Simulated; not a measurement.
# BaCa2PbSe4: complex band structure

Wanted: the relaxed cell of BaCa2PbSe4, its band edges and its decay constants. It is built by putting Ba for part of the Ca in the Ca3PbSe4 structure of space group Pmmm, with the volume rescaled by atomic radii. The parent structure comes from the Materials Project.

Calculated with an electronic-structure code; r2SCAN DFT, plane waves, PAW files, in the first sound run; inputs show where later runs differ.

The structure was built from a prototype and need not be the compound's stable phase.

### Step 1. The structure

The structure is orthorhombic, space group Pmmm (No. 47). Conventional cell: a = 4.342 Å, b = 6.164 Å, c = 8.718 Å, α = 90.00°, β = 90.00°, γ = 90.00°. Ca has 6 Se at 3.06 to 3.09 Å nearest. Nearest to Ba lie 6 Se at 3.02 to 3.08 Å. Pb has 6 Se at 3.08 to 3.14 Å nearest. Nearest to Se lie 4 Ca at 3.06 Å and 2 Ba at 3.08 Å. Se has 2 Ba at 3.02 Å and 2 Ca at 3.08 Å and 2 Pb at 3.14 Å nearest. Nearest to Se lie 2 Pb at 3.08 Å and 4 Ca at 3.09 Å. It derives from Ca3PbSe4. Ba for part of the Ca in the Ca3PbSe4 structure of space group Pmmm. Farther neighbours and most contacts between anions are not listed.

Coordinates:

```cif
data_structure
_symmetry_space_group_name_H-M 'P 1'
_symmetry_Int_Tables_number 1
_cell_length_a 4.3419
_cell_length_b 6.1639
_cell_length_c 8.7181
_cell_angle_alpha 90.000
_cell_angle_beta 90.000
_cell_angle_gamma 90.000
_cell_volume 233.32
loop_
_atom_site_label
_atom_site_type_symbol
_atom_site_fract_x
_atom_site_fract_y
_atom_site_fract_z
_atom_site_occupancy
Ca1 Ca 0.50000 0.00000 0.25190 1
Ba2 Ba 0.00000 0.50000 0.50000 1
Ca3 Ca 0.50000 0.00000 0.74810 1
Pb4 Pb 0.00000 0.50000 0.00000 1
Se5 Se 0.00000 0.00000 0.50000 1
Se6 Se 0.50000 0.50000 0.74031 1
Se7 Se 0.00000 0.00000 0.00000 1
Se8 Se 0.50000 0.50000 0.25969 1
```

### Step 2. Cell and atoms at rest

The substituted atoms don't fit the parent's cell, so cell and atoms relax together. A small smearing keeps the run stable in case the gap closes on the way.

File input.yaml:

```yaml
crystal:
  lattice:
    - [4.3418789678, 0.0, 0.0]
    - [0.0, 6.1639456948, 0.0]
    - [0.0, 0.0, 8.7180662125]
  atoms:
    - { symbol: Ca, position: [0.5, 0.0, 0.25190159] }
    - { symbol: Ba, position: [0.0, 0.5, 0.5] }
    - { symbol: Ca, position: [0.5, 0.0, 0.74809841] }
    - { symbol: Pb, position: [0.0, 0.5, 0.0] }
    - { symbol: Se, position: [0.0, 0.0, 0.5] }
    - { symbol: Se, position: [0.5, 0.5, 0.74031095] }
    - { symbol: Se, position: [0.0, 0.0, 0.0] }
    - { symbol: Se, position: [0.5, 0.5, 0.25968905] }
kpoints:
  mp_grid: { grid: [6, 4, 4] }
scf:
  occupations: { method: gaussian, width: 0.03 }
hamiltonian:
  xc: r2scan
output:
  forces: true
  stress: true
relax:
  f_tol: 0.02
  max_steps: 60
  cell: {}
```

Started as:

```sh
$ dft run input.yaml --threads 2 --pin off --max-ram 4096MiB --backend cpu --events-out ev --progress --plain --runs-dir out
```

Numbers of over 12 decimals in the logs are rounded to 6 here.

What it wrote:

```text
Engine: dft, aarch64-unknown-linux-gnu
Pseudopotentials: kind: paw
Pseudopotential: Ca, paw, valence charge 10, recommended cutoff 500 eV (meta_gga), Ca.paw
Pseudopotential: Ba, paw, valence charge 10, recommended cutoff 500 eV (meta_gga), Ba.paw
Pseudopotential: Pb, paw, valence charge 14, recommended cutoff 500 eV (meta_gga), Pb.paw
Pseudopotential: Se, paw, valence charge 16, recommended cutoff 500 eV (meta_gga), Se.paw
Functional definition: r2SCAN
  parameter k0 = 0.174
  parameter k1 = 0.065
  parameter a1 = 4.9479
  exchange = r2scan_x(k0 = k0, k1 = k1, a1 = a1)
  correlation = r2scan_c
Crystal: 8 atoms, lattice volume = 233.323 Å³
Basis set: ecut = 500 eV, 5915 PW (Γ), exchange–correlation on 128×180×256 points (64 copies of the dense FFT grid, shifted against one another)
Bands: 65, of which v1, the nominal top of the filled ones, is band 54 counted from 1 (53 counted from 0)
Symmetry: 8 space group operations
Space group: Pmmm (ITA 47), of the structure as read, at distance tolerance 6.2e-5 Å
k-points: 36 of 96
Non-local potential: Ca, projectors of the file, l = 0: 3, l = 1: 2, l = 2: 2
Non-local potential: Ba, projectors of the file, l = 0: 3, l = 1: 2, l = 2: 2, l = 3: 2
Non-local potential: Pb, projectors of the file, l = 0: 2, l = 1: 2, l = 2: 2, l = 3: 2
Non-local potential: Se, projectors of the file, l = 0: 2, l = 1: 2, l = 2: 3, l = 3: 1
PAW form: soft (Blöchl's): semilocal exchange-correlation on the pseudo side does not see the compensation charge
PAW frozen core: Ca, regenerated for the run's functional (the file was generated under x = pbe(κ = 0.804, μ = 0.219515), c = pbe(β = 0.066725))
PAW frozen core: Ba, regenerated for the run's functional (the file was generated under x = pbe(κ = 0.804, μ = 0.219515), c = pbe(β = 0.066725))
PAW frozen core: Pb, regenerated for the run's functional (the file was generated under x = pbe(κ = 0.804, μ = 0.219515), c = pbe(β = 0.066725))
PAW frozen core: Se, regenerated for the run's functional (the file was generated under x = pbe(κ = 0.804, μ = 0.219515), c = pbe(β = 0.066725))
PAW one-centre angular grid: Ca, 302 points (default); XC on 160 Gauss nodes
PAW one-centre angular grid: Ba, 302 points (default); XC on 160 Gauss nodes
PAW one-centre angular grid: Pb, 590 points (default); XC on 160 Gauss nodes
PAW one-centre angular grid: Se, 590 points (default); XC on 160 Gauss nodes
Initial density: superposition of atomic densities (neutral atoms: chi_scale 0, normalization atom), corrected by the library's trained network
Initial wavefunctions: pseudopotential atomic-orbital guess
Functional: x = r2scan, c = r2scan; τ floored in thin density (d = 2e-4 eV/Å³)
SCF iter   1: F=—  HF=-43455.599282 eV  |F-HF|=—  |Δ(HF+E_count)|=         —  Δρ=5.32e-3  dr2=1.07e-1  dr2_τ=3.01e-2  ethr=1.77e-3  ⟨swp⟩=9.9  Hψ=11612  notcnv=0  defer=13
preconditioner: auto → Resta (q_TF=auto, 2.400 Å⁻¹)  ε∞=3.0  [insulator: Δε(μ)=2.213 eV  Ē_g=12.236 eV  σ=0.030 eV  W_gap=1.00  n_scr=56 (ndim 8)  ℏωp=17.2 eV  f_vac=0.011  D(μ)=0.00/eV (n_scr^D=0)  ε∞_Penn≈3.0]
SCF iter   2: F=—  HF=-43455.723711 eV  |F-HF|=—  |Δ(HF+E_count)|=   1.24e-1  Δρ=2.27e-3  dr2=1.73e-2  dr2_τ=8.07e-4  ethr=9.89e-5  ⟨swp⟩=3.1  Hψ=4852  notcnv=0  defer=193
SCF iter   3: F=—  HF=-43455.720886 eV  |F-HF|=—  |Δ(HF+E_count)|=   2.82e-3  Δρ=7.62e-4  dr2=1.70e-3  dr2_τ=8.60e-5  ethr=1.60e-5  ⟨swp⟩=2.4  Hψ=4331  notcnv=0  defer=121
automatic band count: iteration 3 solves 63 bands in place of 65: the levels show a gap, and the empty bands left out lie too high to hold charge; the band table lists the bands solved (type scf.n_extra_bands for more)
SCF iter   4: F=—  HF=-43455.721050 eV  |F-HF|=—  |Δ(HF+E_count)|=   1.64e-4  Δρ=3.20e-4  dr2=1.73e-4  dr2_τ=1.35e-5  ethr=1.58e-6  ⟨swp⟩=2.0  Hψ=4144  notcnv=0  defer=121
SCF iter   5: F=—  HF=-43455.721125 eV  |F-HF|=—  |Δ(HF+E_count)|=   7.53e-5  Δρ=6.07e-5  dr2=1.22e-5  dr2_τ=6.25e-7  ethr=1.60e-7  ⟨swp⟩=2.0  Hψ=4089  notcnv=0  defer=121
SCF iter   6: F=—  HF=-43455.721222 eV  |F-HF|=—  |Δ(HF+E_count)|=   9.65e-5  Δρ=2.05e-5  dr2=9.54e-7  dr2_τ=6.94e-8  ethr=1.13e-8  ⟨swp⟩=2.0  Hψ=4188  notcnv=0  defer=121
SCF iter   7: F=—  HF=-43455.721222 eV  |F-HF|=—  |Δ(HF+E_count)|=   6.81e-7  Δρ=5.76e-6  dr2=1.42e-7  dr2_τ=9.46e-9  ethr=9.26e-11  ⟨swp⟩=5.0  Hψ=10068  notcnv=0
SCF iter   8: F=-43455.721222 eV  HF=-43455.721222 eV  |F-HF|=1.78e-9  |Δ(HF+E_count)|=   4.37e-9  Δρ=1.81e-6  dr2=9.04e-9  dr2_τ=4.37e-10  ethr=9.26e-11  ⟨swp⟩=4.1  Hψ=8179  notcnv=0
SCF 1 converged in 8 iterations: F = -43455.721222 eV  dr2 = 9.04e-9
  greatest PAW one-centre occupation: 1.000 electrons in one spin orbital (limit 2), on the Se atom at site 7 (counted from 0), in its partial waves of l = 2
relax step   1: F+E_penalty+E_count = -43455.72122236 eV  Δ(F+E_penalty+E_count) = +0.000e0 eV  max|allowed force component| = 1.344e0 eV/Å  Δτ_max = 0.0000 Å  P = +1.706 GPa  Ω = 233.323 Å³  (8 SCF iters, dr2 threshold 1.00e-7 eV, accepted)
Crystal: 8 atoms, lattice volume = 239.598 Å³
Basis set: ecut = 500 eV, 6039 PW (Γ), exchange–correlation on 128×180×256 points (64 copies of the dense FFT grid, shifted against one another)
Initial density: handed on by an earlier stage of this run
Initial wavefunctions: those handed on with the density
iter 1 solved again at ethr=1.48e-4 eV; its pass at ethr=3.10e-3 eV (dr2=1.59e-1 eV) is discarded
SCF iter   1: F=—  HF=-43455.800231 eV  |F-HF|=—  |Δ(HF+E_count)|=         —  Δρ=8.18e-3  dr2=1.61e-1  dr2_τ=2.74e-1  ethr=1.48e-4  ⟨swp⟩=2.5  Hψ=11635  notcnv=0
automatic band count: iteration 1 solves 62 bands in place of 65: the levels show a gap, and the empty bands left out lie too high to hold charge; the band table lists the bands solved (type scf.n_extra_bands for more)
preconditioner: auto → Resta (q_TF=auto, 2.389 Å⁻¹)  ε∞=3.1  [insulator: Δε(μ)=2.099 eV  Ē_g=11.787 eV  σ=0.030 eV  W_gap=1.00  n_scr=56 (ndim 8)  ℏωp=17.0 eV  f_vac=0.021  D(μ)=0.00/eV (n_scr^D=0)  ε∞_Penn≈3.1]
SCF iter   2: F=—  HF=-43455.993902 eV  |F-HF|=—  |Δ(HF+E_count)|=   1.94e-1  Δρ=3.93e-3  dr2=2.47e-2  dr2_τ=5.90e-4  ethr=1.48e-4  ⟨swp⟩=3.5  Hψ=3750  notcnv=0
SCF iter   3: F=—  HF=-43455.990366 eV  |F-HF|=—  |Δ(HF+E_count)|=   3.54e-3  Δρ=6.92e-4  dr2=2.38e-3  dr2_τ=4.66e-5  ethr=2.29e-5  ⟨swp⟩=3.1  Hψ=4384  notcnv=0  defer=10
SCF iter   4: F=—  HF=-43455.990637 eV  |F-HF|=—  |Δ(HF+E_count)|=   2.71e-4  Δρ=3.11e-4  dr2=3.27e-4  dr2_τ=5.37e-6  ethr=2.21e-6  ⟨swp⟩=2.2  Hψ=2798  notcnv=0  defer=10
[...]
relax step   2: F+E_penalty+E_count = -43455.99086343 eV  Δ(F+E_penalty+E_count) = -2.696e-1 eV  max|allowed force component| = 2.383e-1 eV/Å  Δτ_max = 0.1952 Å  P = +0.103 GPa  Ω = 239.598 Å³  energy of the carried Pulay correction = -3.027e-4 eV  (7 SCF iters, dr2 threshold 8.00e-7 eV, accepted)
Crystal: 8 atoms, lattice volume = 240.439 Å³
Basis set: ecut = 500 eV, 6055 PW (Γ), exchange–correlation on 128×180×256 points (64 copies of the dense FFT grid, shifted against one another)
iter 1 solved again at ethr=3.54e-5 eV; its pass at ethr=3.10e-3 eV (dr2=3.82e-2 eV) is discarded
SCF iter   1: F=—  HF=-43455.930790 eV  |F-HF|=—  |Δ(HF+E_count)|=         —  Δρ=3.50e-3  dr2=3.78e-2  dr2_τ=5.19e-1  ethr=3.54e-5  ⟨swp⟩=2.8  Hψ=10385  notcnv=0  defer=1
automatic band count: iteration 1 solves 62 bands in place of 65: the levels show a gap, and the empty bands left out lie too high to hold charge; the band table lists the bands solved (type scf.n_extra_bands for more)
preconditioner: auto → Resta (q_TF=auto, 2.388 Å⁻¹)  ε∞=3.1  [insulator: Δε(μ)=2.155 eV  Ē_g=11.762 eV  σ=0.030 eV  W_gap=1.00  n_scr=56 (ndim 8)  ℏωp=16.9 eV  f_vac=0.020  D(μ)=0.00/eV (n_scr^D=0)  ε∞_Penn≈3.1]
SCF iter   2: F=—  HF=-43455.999817 eV  |F-HF|=—  |Δ(HF+E_count)|=   6.90e-2  Δρ=1.52e-3  dr2=5.59e-3  dr2_τ=8.30e-4  ethr=3.50e-5  ⟨swp⟩=3.1  Hψ=3917  notcnv=0  defer=4
SCF iter   3: F=—  HF=-43455.998772 eV  |F-HF|=—  |Δ(HF+E_count)|=   1.05e-3  Δρ=4.53e-4  dr2=3.48e-4  dr2_τ=5.55e-5  ethr=5.18e-6  ⟨swp⟩=2.0  Hψ=3627  notcnv=0  defer=4
SCF iter   4: F=—  HF=-43455.999072 eV  |F-HF|=—  |Δ(HF+E_count)|=   3.01e-4  Δρ=1.39e-4  dr2=4.08e-5  dr2_τ=6.46e-6  ethr=3.22e-7  ⟨swp⟩=2.0  Hψ=3988  notcnv=0  defer=4
SCF iter   5: F=—  HF=-43455.999096 eV  |F-HF|=—  |Δ(HF+E_count)|=   2.33e-5  Δρ=3.76e-5  dr2=3.46e-6  dr2_τ=5.93e-7  ethr=3.77e-8  ⟨swp⟩=2.0  Hψ=3992  notcnv=0  defer=4
SCF iter   6: F=-43455.999097 eV  HF=-43455.999097 eV  |F-HF|=5.36e-7  |Δ(HF+E_count)|=   1.22e-6  Δρ=1.69e-5  dr2=3.79e-7  dr2_τ=6.23e-8  ethr=7.41e-10  ⟨swp⟩=4.3  Hψ=8088  notcnv=0
SCF 3 converged in 6 iterations: F = -43455.999097 eV  dr2 = 3.79e-7
relax step   3: F+E_penalty+E_count = -43455.99909742 eV  Δ(F+E_penalty+E_count) = -8.234e-3 eV  max|allowed force component| = 1.495e-1 eV/Å  Δτ_max = 0.0707 Å  P = -0.021 GPa  Ω = 240.439 Å³  energy of the carried Pulay correction = -3.426e-4 eV  (6 SCF iters, dr2 threshold 8.00e-7 eV, accepted)
[...]
relax step   4: F+E_penalty+E_count = -43456.00349293 eV  Δ(F+E_penalty+E_count) = -4.396e-3 eV  max|allowed force component| = 2.089e-3 eV/Å  Δτ_max = 0.0283 Å  P = -0.016 GPa  Ω = 240.271 Å³  energy of the carried Pulay correction = -3.347e-4 eV  (5 SCF iters, dr2 threshold 8.00e-7 eV, accepted)
Basis set: ecut = 500 eV, 6057 PW (Γ), exchange–correlation on 128×192×288 points (64 copies of the dense FFT grid, shifted against one another)
Initial wavefunctions: pseudopotential atomic-orbital guess (no wavefunctions were taken with the density)
iter 1 solved again at ethr=4.65e-7 eV; its pass at ethr=3.10e-3 eV (dr2=5.02e-4 eV) is discarded
SCF iter   1: F=—  HF=-43456.003599 eV  |F-HF|=—  |Δ(HF+E_count)|=         —  Δρ=8.24e-5  dr2=1.13e-6  dr2_τ=5.81e-7  ethr=4.65e-7  ⟨swp⟩=3.2  Hψ=17317  notcnv=0
preconditioner: auto → Resta (q_TF=auto, 2.388 Å⁻¹)  ε∞=3.0  [insulator: Δε(μ)=2.169 eV  Ē_g=12.038 eV  σ=0.030 eV  W_gap=1.00  n_scr=56 (ndim 8)  ℏωp=16.9 eV  f_vac=0.018  D(μ)=0.00/eV (n_scr^D=0)  ε∞_Penn≈3.0]
SCF iter   2: F=—  HF=-43456.003811 eV  |F-HF|=—  |Δ(HF+E_count)|=   2.12e-4  Δρ=4.17e-5  dr2=2.29e-7  dr2_τ=1.31e-6  ethr=1.05e-9  ⟨swp⟩=2.2  Hψ=4296  notcnv=0
SCF iter   3: F=—  HF=-43456.003838 eV  |F-HF|=—  |Δ(HF+E_count)|=   2.70e-5  Δρ=1.39e-5  dr2=4.67e-8  dr2_τ=1.39e-7  ethr=2.12e-10  ⟨swp⟩=2.0  Hψ=3456  notcnv=0
SCF iter   4: F=—  HF=-43456.003841 eV  |F-HF|=—  |Δ(HF+E_count)|=   3.11e-6  Δρ=1.64e-6  dr2=1.99e-9  dr2_τ=1.70e-9  ethr=4.32e-11  ⟨swp⟩=2.0  Hψ=3564  notcnv=0
SCF iter   5: F=—  HF=-43456.003841 eV  |F-HF|=—  |Δ(HF+E_count)|=   2.86e-8  Δρ=4.45e-7  dr2=9.34e-11  dr2_τ=1.37e-10  ethr=1.84e-12  ⟨swp⟩=2.0  Hψ=4284  notcnv=0
SCF iter   6: F=-43456.003841 eV  HF=-43456.003841 eV  |F-HF|=7.28e-12  |Δ(HF+E_count)|=   3.02e-9  Δρ=6.77e-8  dr2=1.03e-11  dr2_τ=1.55e-12  ethr=1.00e-12  ⟨swp⟩=4.3  Hψ=8325  notcnv=0
SCF 5 converged in 6 iterations: F = -43456.003841 eV  dr2 = 1.03e-11
relax step   5: F+E_penalty+E_count = -43456.00384132 eV  Δ(F+E_penalty+E_count) = -3.484e-4 eV  max|allowed force component| = 2.186e-3 eV/Å  Δτ_max = 0.0000 Å  P = -0.015 GPa  Ω = 240.271 Å³  stress off target by 2.74e-2 GPa  SCF on the basis re-selected at this cell (its energy is not comparable with the rows above)  (6 SCF iters)
basis re-selected at this cell: Δ(F+E_penalty+E_count) = -3.484e-4 eV, ΔP = +0.001 GPa vs the last step (what re-selecting the basis moved, of the pressure what is left beyond the Pulay correction that the steps carried, after the strain that the cell walked since its last selection, with what the two solves' SCF thresholds leave and, on support functions, any second-order correction that the steps lacked; it is no measure of the basis error at this ecutwfc). The dense FFT grid was sized anew with the basis: this SCF ran on 32×48×72 points, the steps before it on 32×45×64, so part of this shift can come from that change (see relax.cell in the input reference). [rest of the remark cut]
SCF converged after 6 iterations
Free energy (F): -43456.003841 eV
Harris-Foulkes:  -43456.003841 eV  (|F-HF|=7.28e-12)
Internal energy: -43456.003841 eV  (E = F + TS)
E sigma→0 (E₀):  -43456.003841 eV
Fermi energy:    8.130645 eV
--- Per-component energies (eV) ---
  E_band       = -2008.944130
  E_kinetic    = 1489.152414
  E_local      = -13410.690494  (includes V_loc(G=0)·N_el)
  E_nonlocal   = -1851.762366
  E_hartree    = 6238.994802
  E_xc         = -1037.461389
  E_vxc        = -1109.789355  (∫ρ·V_xc dr)
  E_paw        = -25108.383393  (= ΣΔE_a)
  E_vpaw       = 334.341999  (= ΣTr[D̂ρ^β])
  E_aug_tail   = -0.000827  (compensation charges beyond the density's cutoff)
  E_vtau       = 61.815106  (kinetic-family band-sum trace: ∫τ·v_τ [+ j·A + Jᵃ·Aᵃ] dr)
  E_ewald      = -9769.388095
  E_core_change = -6.464493  (= ΣΔE_core)
  E_smearing   = -0.000000  (= −TS)
  E_closure    = -0.000000  (closes the sum)
  Σ components = -43456.003841   (vs F -43456.003841, Δ=0.00e0)
--- Forces (eV/Å), atoms counted from 1 ---
  atom   1  Ca     0.00000000     0.00000000     0.00024950
  atom   2  Ba     0.00000000    -0.00000000     0.00000000
  atom   3  Ca     0.00000000    -0.00000000    -0.00024950
  atom   4  Pb     0.00000000     0.00000000     0.00000000
  atom   5  Se    -0.00000000     0.00000000     0.00000000
  atom   6  Se     0.00000000    -0.00000000    -0.00218587
  atom   7  Se    -0.00000000    -0.00000000     0.00000000
  atom   8  Se    -0.00000000     0.00000000     0.00218587
  max |Σ_I F_I| component: 5.05e-29 eV/Å
--- Stress (GPa, compression-positive) ---
       -0.027421      -0.000000       0.000000
       -0.000000       0.006698      -0.000000
        0.000000      -0.000000      -0.024153
  P = ⅓ Tr σ = -0.0150 GPa (-0.150 kbar)
--- Relaxed structure (4 steps of the walk, 4 accepted, 1 SCFs on fresh bases) ---
  F+E_penalty+E_count = -43456.00384132 eV   max|allowed force component| = 2.186e-3 eV/Å   (the final SCF, on the basis selected at the relaxed cell)
  cell:  # Å, volume = 240.2707 Å³
    - [4.386317, 0, -4.671692839639634e-18]
    - [0, 6.226238, 0]
    - [-9.380300050389738e-18, 0, 8.797820]
  atoms:
    - { symbol: Ca, position: [0.5, 0, 0.243930] }
    - { symbol: Ba, position: [0, 0.500000, 0.5] }
    - { symbol: Ca, position: [0.5, 0, 0.756070] }
    - { symbol: Pb, position: [0, 0.500000, -5.9694091568938305e-19] }
    - { symbol: Se, position: [0, 0, 0.5] }
    - { symbol: Se, position: [0.5, 0.500000, 0.761211] }
    - { symbol: Se, position: [0, 0, -5.9694091568938305e-19] }
    - { symbol: Se, position: [0.5, 0.500000, 0.238789] }
```

Wall time 1.9 min (2 threads of Arm Neoverse V2, shared host); peak memory 1.3 GiB; 3.8 min of CPU time.

Relaxation path:

| step | energy less that of the first step (eV) | largest force component (eV/Å) | pressure (GPa) | volume (Å³) |
| --- | --- | --- | --- | --- |
| 1 | 0.0000 | 1.3440 | 1.71 | 233.32 |
| 2 | -0.2696 | 0.2383 | 0.10 | 239.60 |
| 3 | -0.2779 | 0.1495 | -0.02 | 240.44 |
| 4 | -0.2823 | 0.0021 | -0.02 | 240.27 |
| 5* | -0.2826 | 0.0022 | -0.01 | 240.27 |

Relaxation steps marked * repeat the geometry before them on a plane-wave basis chosen anew for their cell, so energy and pressure can jump there.

The run keeps the 8 symmetry operations that it works with, so distortions that break them were not tested.

| conventional cell, symmetrised | before | after | change |
| --- | --- | --- | --- |
| a (Å) | 4.342 | 4.386 | +1.0 % |
| b (Å) | 6.164 | 6.226 | +1.0 % |
| c (Å) | 8.718 | 8.798 | +0.9 % |
| volume (Å³/atom) | 29.17 | 30.03 | +3.0 % |

The atoms that moved most (Å, as changes of fractional coordinates times the final cell):

| atom | dx | dy | dz | length |
| --- | --- | --- | --- | --- |
| Se6 | 0.000 | 0.000 | 0.184 | 0.184 |
| Se8 | 0.000 | 0.000 | -0.184 | 0.184 |
| Ca1 | 0.000 | 0.000 | -0.070 | 0.070 |
| Ca3 | 0.000 | 0.000 | 0.070 | 0.070 |

This step gave:

| Item | Value |
| --- | --- |
| free energy | -43456.0038 eV |
| Fermi energy | 8.131 eV |
| pressure | -0.01496 GPa |

The largest force component on a free atom ends at 0.0022 eV/Å.

(Part 1 of 3 ends here.)

[Logs are printed without paths, hosts, clocks, repeated set-up lines and the standing remarks that a program may print on its own settings, such as how far it seeks lower states.]

[Hosts, paths, dates, database ids (printed as entryN), source tags and the programs' standing remarks are cut or masked in the printed files.]
